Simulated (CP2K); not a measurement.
Two runs for the N K edge of 2-methylimidazole. Run A: CP2K XAS_TDP, all-electron GAPW, PBEh(45%), aug-cc-pVDZ, TDA, no relativity. Run B differs in one setting.

First lines with a strength over 0.0015. A:

| atom | energy (eV) | states | strength, one atom |
| --- | --- | --- | --- |
| N3 (bonded to 2 C) | 395.86 | 1 | 0.0503 |
|  | 398.33 | 2 | 0.0027 |
|  | 398.96 | 1 | 0.0023 |
|  | 399.76 | 1 | 0.0015 |
|  | 400.67 | 1 | 0.0020 |
| N6 (bonded to 2 C and H) | 398.35 | 1 | 0.0332 |
|  | 399.05 | 1 | 0.0153 |
|  | 401.02 | 1 | 0.0030 |
|  | 401.86 | 1 | 0.0018 |
|  | 402.48 | 1 | 0.0065 |

B:

| atom | energy (eV) | states | strength, one atom |
| --- | --- | --- | --- |
| N3 (bonded to 2 C) | 395.86 | 1 | 0.0497 |
|  | 398.56 | 1 | 0.0028 |
|  | 400.52 | 1 | 0.0041 |
|  | 401.59 | 1 | 0.0050 |
|  | 401.75 | 1 | 0.0245 |
| N6 (bonded to 2 C and H) | 398.44 | 1 | 0.0322 |
|  | 399.88 | 1 | 0.0263 |
|  | 403.07 | 1 | 0.0183 |
|  | 403.67 | 1 | 0.0304 |
|  | 404.11 | 1 | 0.0024 |

Which was it: scalar relativity switched on, the functional, the basis, GW2X switched on?

The basis (basis from aug-cc-pVDZ to 6-31G*; the lines alone don't name the new value). A basis moves diffuse and continuum lines far more than the leading valence line. Against PBEh(45%) in aug-cc-pVDZ, the leading lines move by 0.00 eV (N3, to 395.86) and +0.09 eV (N6, to 398.44). The next line of N3 over the strength cut lies 2.70 eV higher, against 2.47.

Run times and hardware (CP2K, PBEh(45%), all-electron, C4H6N2, 12 atoms), all on 2 threads of Arm Neoverse V2, shared host:

| run | basis | wall time |
| --- | --- | --- |
| core-level spectrum | aug-cc-pVDZ | 70 s |
| core-level spectrum (altered settings) | 6-31G* | 34 s |

[Hosts, paths, dates, database ids (printed as entryN), source tags and the programs' standing remarks are cut or masked in the printed files.]
